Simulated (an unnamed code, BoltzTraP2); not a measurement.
The electronic bands computed for NaTlF2 (invented, alpha-NaFeO2 type), space group R-3m.

Level of theory: DFT PBE, scalar-relativistic, plane waves, PAW, in the unnamed code. Settings: cutoff 420 eV, 9×9×9 k-mesh, Gaussian occupations, smearing width 0.01 eV, band mesh 18×18×18. Semilocal functionals usually give gaps that are too small, and light masses that are too light along with them. Spin–orbit coupling is left out, which can shift and split bands of the heavier elements. The structure was built on a prototype and is not known to exist; its stability against other structures was not tested.

The electronic bands at the labelled points (eV, zero at the Fermi level of the run; v1 is the highest filled band, c1 the lowest empty one):

```tsv
point	v4	v3	v2	v1	c1	c2	c3
Γ	-3.06	-3.00	-3.00	-2.80	3.10	5.83	9.22
halfway	-3.12	-2.94	-2.94	-2.28	2.49	6.83	9.23
T	-3.15	-2.91	-2.91	-1.91	2.00	8.71	8.81
halfway	-3.26	-3.22	-3.03	-1.91	3.71	4.50	6.58
H2	-3.63	-3.23	-3.17	-1.54	2.58	3.10	5.87
jump to H0	-3.63	-3.23	-3.17	-1.54	2.58	3.10	5.87
halfway	-3.50	-3.26	-3.22	-1.51	1.92	4.59	5.83
L	-3.42	-3.21	-3.16	-1.58	1.51	5.67	6.84
halfway	-3.14	-3.08	-3.06	-2.01	4.09	4.63	6.87
Γ	-3.06	-3.00	-3.00	-2.80	3.10	5.83	9.22
halfway	-3.27	-3.18	-2.95	-1.89	4.00	4.54	6.41
S0	-3.54	-3.27	-3.16	-1.52	2.68	2.97	5.90
jump to S2	-3.54	-3.27	-3.16	-1.52	2.68	2.97	5.90
halfway	-3.45	-3.14	-3.06	-1.72	1.69	4.99	5.61
F	-3.36	-3.01	-3.01	-1.85	1.32	5.44	6.84
halfway	-3.22	-2.99	-2.99	-2.01	3.93	4.49	7.29
Γ	-3.06	-3.00	-3.00	-2.80	3.10	5.83	9.22
```

The electronic bands as a text plot (rows in eV, shown from -6.8 to 5.1 only; labels by their first letter):

```
    4.8 |            +    +      ++          ++     +    +
    4.3 |         +++             +         +  +          +++
    3.8 |         +   +            +       ++      +       ++
    3.3 |          ++  + +       +  +++++++     + +       +  ++++
    2.8 |++      +   +  +                    ++  +
    2.3 |  ++ +++     ++ +     ++              ++ ++     +
    1.9 |    +            +++ +                     +
    1.4 |                    +                       ++++
    0.9 |
    0.4 |
   -0.1 |
   -0.6 |
   -1.1 |
   -1.6 |            ************            ************
   -2.1 |  **********            ***     ****            *****
   -2.6 |**                         *****                     ***
   -3.1 |********************************************************
   -3.6 |****   *********************** ************************
   -4.1 |    ***   ***************           **************
   -4.6 |
   -5.1 |             *********                *********
   -5.6 |          ***         **            **         **
   -6.1 |         *              **        **             ***
   -6.5 |*********                 ********                  ****
         Γ   T        H|H    L         Γ         S|S   F        Γ
```

What does this show?

The 36 valence electrons fill 18 bands exactly, which allows a gap. On this path the gap is indirect, 2.81 eV, with the valence top between H0 and L and the conduction bottom at F. The least direct gap is 3.09 eV.

Measured cost of this study's runs, whether or not they are used above (NaTlF2, 4 atoms), all on 2 threads of Arm Neoverse V2, shared host:

| program | run | level | k-mesh | cutoff | dense mesh | runs | wall time |
| --- | --- | --- | --- | --- | --- | --- | --- |
| unnamed code | SCF | PBE | 6×6×6 to 9×9×9 | 420 eV | – | 3 | 1 to 2.8 s each |
| unnamed code | cell relaxation | PBE | 6×6×6 to 9×9×9 | 420 eV | – | 3 | 6 to 21 s each |
| unnamed code | SCF, dense-mesh levels and bands, from a saved state | PBE | 9×9×9 | 420 eV | 12×12×12 to 18×18×18 | 2 | 7.6 to 16 s each |
| unnamed code | SCF and states at listed k-points, from a saved state | PBE | 9×9×9 | 420 eV | – | 3 | 2.9 to 7.5 s each |
| BoltzTraP2 | BoltzTraP2 interpolation and integration | PBE | – | – | 12×12×12 to 18×18×18 | 2 | 3.8 to 6.5 s each |
| unnamed code | relaxation of atoms and states at listed k-points | PBE | 6×6×6 | 420 eV | – | 6 | 4.4 to 8.6 s each |
| unnamed code | relaxation of atoms | PBE | 6×6×6 | 420 eV | – | 1 | 6.2 s |
| unnamed code | DFPT phonons | PBE | 9×9×9 | 420 eV | – | 1 | 4.1 min |
| unnamed code | SCF | – | 9×9×9 | 500 eV | – | 1 | 8.7 s |
| unnamed code | SCF, dense-mesh levels and bands, from a saved state | – | 9×9×9 | 500 eV | 18×18×18 | 1 | 32 s |
| unnamed code | SCF and states at listed k-points, from a saved state | – | 9×9×9 | 500 eV | – | 3 | 6.4 to 13 s each |
| BoltzTraP2 | BoltzTraP2 interpolation and integration | – | – | – | 18×18×18 | 1 | 9.2 s |
| unnamed code | SCF, dense-mesh levels and bands, from a saved state (altered settings) | PBE | 9×9×9 | 160 eV to 420 eV | 6×6×6 to 18×18×18 | 2 | 4.1 to 5.8 s each |
| BoltzTraP2 | BoltzTraP2 interpolation and integration (altered settings) | PBE | – | – | 6×6×6 to 18×18×18 | 2 | 3.4 to 6.4 s each |
| unnamed code | SCF (altered settings) | PBE | 9×9×9 | 160 eV | – | 1 | 1.2 s |
| unnamed code | SCF and states at listed k-points, from a saved state (altered settings) | PBE | 9×9×9 | 160 eV | – | 3 | 1.4 to 3.1 s each |

[Launcher and loader lines and one remark on files are left out of these logs.]

[Logs are printed without paths, hosts, clocks, repeated set-up lines and the standing remarks that a program may print on its own settings, such as how far it seeks lower states.]

[Hosts, paths, dates, database ids (printed as entryN), source tags and the programs' standing remarks are cut or masked in the printed files.]
